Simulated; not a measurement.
## What other settings do to the phonons of Ba(110) slab, 3 layers

Which inputs matter for the phonons of Ba(110) slab, 3 layers, and which break the run?

Calculated with an electronic-structure code; DFT LDA, scalar-relativistic, plane waves, PAW; PAW set soft_1.

### Step 1. Starting point

The cell holds 3 atoms: 3 Ba. Its edges and angles: a = 4.139 Å, b = 4.139 Å, c = 37.999 Å, α = 90.0°, β = 90.0°, γ = 66.9°. It derives from Ba. Vacuum lies along c.

### Step 2. Zone-centre response

The cell comes from relaxations at this level that are not shown. The zone centre comes first: it holds the modes that light can see, as far as symmetry allows. No field response is asked, since the mesh shows no gap.

File input.yaml:

```yaml
crystal:
  lattice:
    - [2.2825371265, 3.4532874753, 0.0]
    - [-2.2825371265, 3.4532874753, 0.0]
    - [0.0, 0.0, 37.9986632244]
  atoms:
    - { symbol: Ba, position: [0.0, 0.0, 0.1758885949] }
    - { symbol: Ba, position: [0.5, 0.5, 0.2644744353] }
    - { symbol: Ba, position: [0.0, 0.0, 0.3530602758] }
  periodic: [true, true, false]
kpoints:
  mp_grid: { grid: [12, 12, 1] }
hamiltonian:
  xc: lda
  pseudopotentials: { kind: paw, paw: { folder: soft_1 }, xc_functional: pbe }
scf:
  occupations: { method: methfessel_paxton, width: 0.2 }
output:
  eigenvalues: true
phonons:
  method: dfpt
```

Run with:

```bash
dft run input.yaml --threads 8 --pin off --max-ram 16384MiB --backend cpu --events-out ev --progress --plain --runs-dir out
```

Numbers of over 12 decimals in the logs are rounded to 6 here.

What it wrote:

```text
Warning: crystal.symmetry: narrowed to the stabiliser of the run's FFT grids — unitary ops 8 → 4. A phonons.method: dfpt run fills in the rows of the dynamical matrix that it does not solve by its symmetry operations, which is exact only for operations that map its FFT grids onto themselves: filled in by any other, the frequencies could depend on the order in which like atoms are typed, or, by more than the grids' own error, on where the crystal sits among the grids' points. Excluded: 4 operations. The run can therefore solve more perturbations, solve them on more k-points, or both, and cost more. [rest of the remark cut]
Engine: dft, aarch64-unknown-linux-gnu
Pseudopotentials: kind: paw
Pseudopotential: Ba, paw, valence charge 10, recommended cutoff 420 eV (normal), soft_1/Ba.paw
Functional definition: SPW92
  exchange = slater_x
  correlation = pw_c
Crystal: 3 atoms, lattice volume = 599.030 Å³
Basis set: ecut = 420 eV, 11647 PW (Γ), exchange–correlation on 60×60×512 points (8 copies of the dense FFT grid, shifted against one another)
Bands: 19, of which v1, the nominal top of the filled ones, is band 15 counted from 1 (14 counted from 0)
Symmetry: 8 space group operations
k-points: 43 of 144 (irreducible under 4 space group operations)
Non-local potential: Ba, projectors of the file, l = 0: 3, l = 1: 2, l = 2: 2, l = 3: 2
PAW form: soft (Blöchl's): semilocal exchange-correlation on the pseudo side does not see the compensation charge
PAW frozen core: Ba, regenerated for the run's functional, and the local potential with it (the file was generated under x = pbe(κ = 0.804, μ = 0.219515), c = pbe(β = 0.066725))
PAW one-centre angular grid: Ba, 194 points (default); XC on 64 Gauss nodes
Initial density: superposition of atomic densities (neutral atoms: chi_scale 0, normalization atom)
Initial wavefunctions: pseudopotential atomic-orbital guess
Functional: x = slater, c = lda
SCF iter   1: F=—  HF=-17339.445666 eV  |F-HF|=—  |Δ(HF+E_count)|=         —  Δρ=6.99e-3  dr2=8.61e0  ethr=3.10e-3  ⟨swp⟩=17.6  Hψ=20525  notcnv=0
automatic band count: the SCF goes on with 23 bands, as 19 were too few: they end inside the smearing window of the response
preconditioner: auto → LDOS  [metal: Δε(μ)=0.022 eV  Ē_g=2.203 eV  σ=0.200 eV  W_gap=0.09  n_scr=24 (ndim 8)  ℏωp=3.7 eV  f_vac=0.646  D(μ)=3.00/eV (n_scr^D=10)  β→1.0]
SCF iter   2: F=—  HF=-17339.741413 eV  |F-HF|=—  |Δ(HF+E_count)|=   2.96e-1  S|Δr|=    0.00e0  Δρ=1.13e-2  dr2=2.71e1  ethr=3.10e-3  ⟨swp⟩=8.7  Hψ=3900  notcnv=0  defer=46  recentre
SCF iter   3: F=—  HF=-17338.505910 eV  |F-HF|=—  |Δ(HF+E_count)|=    1.24e0  S|Δr|=    0.00e0  Δρ=3.22e-3  dr2=1.57e0  ethr=3.10e-3  ⟨swp⟩=6.7  Hψ=3728  notcnv=0  defer=24
SCF iter   4: F=—  HF=-17338.295622 eV  |F-HF|=—  |Δ(HF+E_count)|=   2.10e-1  S|Δr|=    0.00e0  Δρ=5.15e-4  dr2=5.00e-3  ethr=3.10e-3  ⟨swp⟩=4.3  Hψ=1832  notcnv=0  defer=15
SCF iter   5: F=—  HF=-17338.295238 eV  |F-HF|=—  |Δ(HF+E_count)|=   3.83e-4  S|Δr|=    0.00e0  Δρ=2.73e-4  dr2=8.20e-3  ethr=1.67e-5  ⟨swp⟩=3.3  Hψ=1993  notcnv=0  defer=11
SCF iter   6: F=—  HF=-17338.294300 eV  |F-HF|=—  |Δ(HF+E_count)|=   9.38e-4  S|Δr|=    0.00e0  Δρ=1.03e-4  dr2=8.61e-4  ethr=1.67e-5  ⟨swp⟩=1.9  Hψ=1090  notcnv=0  defer=11
SCF iter   7: F=—  HF=-17338.294272 eV  |F-HF|=—  |Δ(HF+E_count)|=   2.82e-5  S|Δr|=    0.00e0  Δρ=2.30e-5  dr2=8.02e-5  ethr=2.87e-6  ⟨swp⟩=2.0  Hψ=1128  notcnv=0  defer=11
SCF iter   8: F=—  HF=-17338.294277 eV  |F-HF|=—  |Δ(HF+E_count)|=   5.03e-6  S|Δr|=    0.00e0  Δρ=1.56e-5  dr2=2.94e-5  ethr=2.67e-7  ⟨swp⟩=2.4  Hψ=1495  notcnv=0  defer=11
SCF iter   9: F=—  HF=-17338.294278 eV  |F-HF|=—  |Δ(HF+E_count)|=   1.12e-6  S|Δr|=    0.00e0  Δρ=1.25e-5  dr2=8.53e-6  ethr=9.81e-8  ⟨swp⟩=1.4  Hψ=1036  notcnv=0  defer=11
SCF iter  10: F=—  HF=-17338.294277 eV  |F-HF|=—  |Δ(HF+E_count)|=   1.72e-6  S|Δr|=    0.00e0  Δρ=3.17e-6  dr2=2.13e-7  ethr=2.84e-8  ⟨swp⟩=2.2  Hψ=1237  notcnv=0  defer=11
SCF iter  11: F=—  HF=-17338.294427 eV  |F-HF|=—  |Δ(HF+E_count)|=   1.50e-4  S|Δr|=    0.00e0  Δρ=8.06e-7  dr2=1.50e-8  ethr=7.09e-10  ⟨swp⟩=3.0  Hψ=1827  notcnv=0  defer=11
SCF iter  12: F=—  HF=-17338.294427 eV  |F-HF|=—  |Δ(HF+E_count)|=   2.90e-9  S|Δr|=    0.00e0  Δρ=2.37e-7  dr2=1.84e-9  ethr=4.99e-11  ⟨swp⟩=2.8  Hψ=1647  notcnv=0  defer=11
SCF iter  13: F=—  HF=-17338.294427 eV  |F-HF|=—  |Δ(HF+E_count)|=   1.94e-9  S|Δr|=    0.00e0  Δρ=5.97e-8  dr2=4.84e-11  ethr=6.12e-12  ⟨swp⟩=2.5  Hψ=1513  notcnv=0  defer=11
SCF iter  14: F=-17338.294427 eV  HF=-17338.294427 eV  |F-HF|=2.55e-11  |Δ(HF+E_count)|=   3.42e-9  S|Δr|=    0.00e0  Δρ=9.29e-9  dr2=1.87e-12  ethr=1.00e-12  ⟨swp⟩=18.7  Hψ=8617  notcnv=0
SCF 1 converged in 14 iterations: F = -17338.294427 eV  dr2 = 1.87e-12
  greatest PAW one-centre occupation: 0.961 electrons in one spin orbital (limit 2), on the Ba atom at site 1 (counted from 0), in its partial waves of l = 0
DFPT response loops at Γ: preconditioner auto → none (partly filled bands, converged f_vac=0.664); β = 0.50; Broyden in place of MSR1
SCF converged after 14 iterations
Stability not checked: this state was not tested for a lower state beside it, because cold or Methfessel-Paxton smearing, or corrected tetrahedra, fill the levels in a way that the test cannot read (fill_not_monotonic; see scf.lower_state_search)
Free energy (F): -17338.294427 eV
Harris-Foulkes:  -17338.294427 eV  (|F-HF|=2.55e-11)
Internal energy: -17338.308420 eV  (E = F + TS)
E sigma→0 (E₀):  -17338.297925 eV
Entropy (-TS):   0.013994 eV (4.665 meV/atom)
Fermi energy:    -2.562462 eV
--- Per-component energies (eV) ---
  E_band       = -506.915149
  E_kinetic    = 473.422996
  E_local      = -33447.815653  (includes V_loc(G=0)·N_el)
  E_nonlocal   = 289.403934
  E_hartree    = 16345.083522
  E_xc         = -584.074479
  E_vxc        = -378.608450  (∫ρ·V_xc dr)
  E_paw        = -15082.758774  (= ΣΔE_a)
  E_vpaw       = -133.484833  (= ΣTr[D̂ρ^β])
  E_aug_tail   = -0.000011  (compensation charges beyond the density's cutoff)
  E_ewald      = 14667.582486
  E_core_change = 0.847560  (= ΣΔE_core)
  E_smearing   = 0.013994  (= −TS)
  E_closure    = -0.000000  (closes the sum)
  Σ components = -17338.294427   (vs F -17338.294427, Δ=0.00e0)
--- Band table (eV; the first three rows and the last of 43) ---
  k-point 0: bands = [... 11 lower, -15.9561, -5.1865, -4.5281, -3.8351, -2.2497, -2.1644, -1.6433 (-1.6433°), -1.3698 (-1.3698°), ... 4 higher]
  k-point 1: bands = [... 11 lower, -15.9750, -5.0648, -4.4122, -3.7115, -2.2329, -2.1275, -1.6717 (-1.6717°), -1.4250 (-1.4250°), ... 4 higher]
  k-point 2: bands = [... 11 lower, -16.0049, -4.7266, -4.1034, -3.3866, -2.2162, -2.0514, -1.7726, -1.6464 (-1.6464°), ... 4 higher]
  k-point 42: bands = [... 11 lower, -16.1641, -3.4476, -3.2131, -3.2082, -3.0827, -2.4564, -1.4389, -1.2279, ... 4 higher]
  ° read free of the cell's end (the report's vacuum.weakly_bound_levels)
--- Phonons (Γ-DFPT): 9 representative perturbations + reference, on 43 of 144 k-points (Σ response iterations 32) ---
  ASR residual: 6.414e-5 → 0.000e0 eV/Å²; symmetrization residual: 1.613e-5 eV/Å²
  The last average, over the group as it would stand without the narrowing to the FFT grids, took up to 3.335e-6 eV/Å² of the zone centre's force constants
  ASR residual per site (eV/Å²): 1.27e-5 6.41e-5 1.25e-5
  Γ frequencies (cm⁻¹): 0.00 0.00 0.00 11.05 12.44 28.95 40.29 48.24 73.52
  non-analytic LO–TO correction: not included (Born effective charges unavailable; polar crystals: no LO–TO splitting at Γ)
```

Elapsed: 87 s, on 8 threads of Arm Neoverse V2, shared host; peak memory 2.7 GiB; 11 min of CPU time.

The column dr2 measures how far the density is from self-consistency, as an energy; F and HF (Harris–Foulkes) agree once it is small.

Numbers from this step:

* gap on the k-mesh: 0 eV
* sum-rule residual before enforcement: 6.41e-5 eV/Å²
* point group: mmm
* area per atom: 5.255 Å²
* highest optical mode at the zone centre (no LO-TO term): 73.52 cm⁻¹
* lowest optical zone-centre mode: 11.05 cm⁻¹

Patterns of degenerate modes are one choice out of their space. Modes at Γ:

```csv
mode,frequency (cm⁻¹),symmetry
1,0.0,acoustic
2,0.0,acoustic
3,0.0,acoustic
4,11.1,B3g
5,12.4,B2u
6,28.9,B2g
7,40.3,Ag
8,48.2,B3u
9,73.5,B1u
```

Displacements in mode 5 (12.4 cm⁻¹), the largest set to 1:
```
Ba1  0.00 -0.50  0.00
Ba2  0.00  1.00  0.00
Ba3  0.00 -0.50  0.00
```

Displacements in mode 8 (48.2 cm⁻¹), the largest set to 1:
```
Ba1 -0.50  0.00  0.00
Ba2  1.00  0.00  0.00
Ba3 -0.50  0.00  0.00
```

Before it was imposed, the acoustic sum rule was missed by 6.4e-5 eV/Å². Small misses are needed for a sound result but don't prove that mesh and cutoff are converged. The lowest optical mode is real, 11.1 cm⁻¹.

### Step 3. Phonons on a q mesh

Stability and thermal properties need the whole zone. Linear response on a 4×4×1 q mesh gives force constants as far as a supercell of that size would.

Changes to input.yaml since step 2:

```diff
@@ -21 +21,6 @@
   method: dfpt
+  qmesh: [4, 4, 1]
+  temperatures: { t_max: 1000, t_step: 50 }
+  qpath:
+    path: [[0.0, 0.0, 0.0], [0.5, 0.5, 0.0], [0.64077797, 0.35922203, 0.0]]
+    npoints: 10
```

What it wrote:

```text
[...]
Crystal: 3 atoms, lattice volume = 599.030 Å³
Basis set: ecut = 420 eV, 11647 PW (Γ), exchange–correlation on 60×60×512 points (8 copies of the dense FFT grid, shifted against one another)
Bands: 19, of which v1, the nominal top of the filled ones, is band 15 counted from 1 (14 counted from 0)
Symmetry: 8 space group operations
k-points: 43 of 144 (irreducible under 4 space group operations)
[...]
SCF iter   1: F=—  HF=-17339.445666 eV  |F-HF|=—  |Δ(HF+E_count)|=         —  Δρ=6.99e-3  dr2=8.61e0  ethr=3.10e-3  ⟨swp⟩=17.6  Hψ=20525  notcnv=0
[...]
SCF iter  14: F=-17338.294427 eV  HF=-17338.294427 eV  |F-HF|=2.55e-11  |Δ(HF+E_count)|=   3.42e-9  S|Δr|=    0.00e0  Δρ=9.29e-9  dr2=1.87e-12  ethr=1.00e-12  ⟨swp⟩=18.7  Hψ=8617  notcnv=0
SCF 1 converged in 14 iterations: F = -17338.294427 eV  dr2 = 1.87e-12
[...]
phonons: the bands overlap, so this run is a metal and interpolates without the dipole-dipole term. If the crystal is really an insulator or semiconductor, its LO-TO splitting is missing
NSCF: frozen V_eff on 43 k-points
[...]
DFPT response loops at q = (0, 0, 0) (fractional): preconditioner auto → none (partly filled bands, converged f_vac=0.664); β = 0.50; Broyden in place of MSR1
[...]
SCF converged after 14 iterations
[...]
Free energy (F): -17338.294427 eV
[...]
Internal energy: -17338.308420 eV  (E = F + TS)
E sigma→0 (E₀):  -17338.297925 eV
Entropy (-TS):   0.013994 eV (4.665 meV/atom)
Fermi energy:    -2.562462 eV
[...]
--- Band table (eV; the first three rows and the last of 43) ---
  k-point 0: bands = [... 11 lower, -15.9561, -5.1865, -4.5281, -3.8351, -2.2497, -2.1644, -1.6433 (-1.6433°), -1.3698 (-1.3698°), ... 4 higher]
  k-point 1: bands = [... 11 lower, -15.9750, -5.0648, -4.4122, -3.7115, -2.2329, -2.1275, -1.6717 (-1.6717°), -1.4250 (-1.4250°), ... 4 higher]
  k-point 2: bands = [... 11 lower, -16.0049, -4.7266, -4.1034, -3.3866, -2.2162, -2.0514, -1.7726, -1.6464 (-1.6464°), ... 4 higher]
  k-point 42: bands = [... 11 lower, -16.1641, -3.4476, -3.2131, -3.2082, -3.0827, -2.4564, -1.4389, -1.2279, ... 4 higher]
  ° read free of the cell's end (the report's vacuum.weakly_bound_levels)
--- Phonons (Γ-DFPT): 9 representative perturbations + reference (Σ response iterations 32) ---
  ASR residual: 5.196e-5 → 0.000e0 eV/Å²; symmetrization residual: 1.597e-5 eV/Å²
[...]
ASR residual per site (eV/Å²): 6.32e-6 5.20e-5 1.32e-5
  Γ frequencies (cm⁻¹): 0.00 0.00 0.00 11.05 12.44 28.95 40.29 48.24 73.52
--- Phonons (arbitrary-q DFPT): 7 irreducible q on the 4×4×1 mesh ---
  q = [0.0000, 0.0000, 0.0000] (star 1, of the zone-centre solve; hermiticity 1.76e-5, symmetrization 1.29e-13, taken by the last average 1.84e-6): 0.00 0.00 0.00 11.05 12.44 28.95 40.29 48.24 73.52
  q = [0.0000, 0.2500, 0.0000] (star 4, 9 solved perturbations on 144 of 144 k-point pairs: no pair is spared here; hermiticity 1.06e-5, symmetrization 3.19e-8, taken by the last average 3.77e-6): 18.71 21.40 31.55 31.72 39.49 51.55 54.29 66.38 69.49
[...]
sum rule: each row above includes the acoustic sum rule's correction from the zone centre's row sums; it moved no ω² by more than (0.32 cm⁻¹)²
  mesh force constants: q→R imaginary residual 2.87e-18; ASR residual 5.196e-5 → 0.000e0 eV/Å²; symmetrization residual 1.776e-15 eV/Å²
  interpolated dispersion: 21 rows × 9 modes
  density of states and harmonic sums: on the 16×16×1 q-mesh, interpolated from the force constants of a 4×4×1 supercell (no non-analytic term)
  largest difference from the sums on the solved wave vectors: F 5.34e-2 eV, S 6.85e-5 and C_V 1.52e-5 eV/K
  zero-point energy: 0.027642 eV/cell   skipped modes (ω ≤ 0): 3   left out of the sums: 1.30e-3 of the cell's modes: C_V's classical limit lies that fraction below 3 k_B per atom; for a crystal, a wire or a layer, F and S can be off by more, and a phonons.interpolated_qmesh denser along its periods is the remedy for the sampling
```

Elapsed: 17 min, on 8 threads; peak memory 5.2 GiB; 2.2 h of CPU time.

Numbers from this step:

| Property | Result |
| --- | --- |
| sum-rule residual before enforcement | 5.20e-5 eV/Å² |
| lowest frequency on the path | 0 cm⁻¹ |
| highest frequency on the path or at a solved wavevector | 84.7 cm⁻¹ |
| mean frequency | 49.6 cm⁻¹ |
| lowest mode on the q mesh (acoustic modes at Γ apart) | 1.28 cm⁻¹ |
| zero-point energy per atom | 9.21 meV |
| heat capacity at 300 K | 24.78 J/(mol atoms K) |
| vibrational entropy at 300 K | 63.32 J/(mol atoms K) |

Frequencies (cm⁻¹) solved at each irreducible wavevector; negative means imaginary. Frequencies by wavevector, by row:

```csv
q in reciprocal lattice units,star,mode 1,mode 2,mode 3,mode 4,mode 5,mode 6,mode 7,mode 8,mode 9
0 0 0,1,0,0,0,11.1,12.4,28.9,40.3,48.2,73.5
0 0.25 0,4,18.7,21.4,31.6,31.7,39.5,51.5,54.3,66.4,69.5
0 -0.5 0,2,28,31,36.7,45,48.1,54.8,78.1,78.9,84.5
0.25 0.25 0,2,13.1,35.5,36.3,45.1,47.2,52.7,54.7,58.7,68.5
0.25 -0.5 0,4,29.9,30.2,49.7,51.7,56.7,65.4,71.7,76.8,77
0.25 -0.25 0,2,34.6,40,49.1,51.1,59,60,60.4,71.7,74.6
-0.5 -0.5 0,1,1.3,29.6,53,59.3,64,69.9,71.5,82.5,84.7
```

Symmetry leaves 7 wavevectors to solve. The lowest mode among them, the acoustic zeros apart, lies at q = (-0.5, -0.5, 0) and is real, 1.3 cm⁻¹.

(Part 1 of 2 ends here.)

[Logs are printed without paths, hosts, clocks, repeated set-up lines and the standing remarks that a program may print on its own settings, such as how far it seeks lower states.]

[Hosts, paths, dates, database ids (printed as entryN), source tags and the programs' standing remarks are cut or masked in the printed files.]
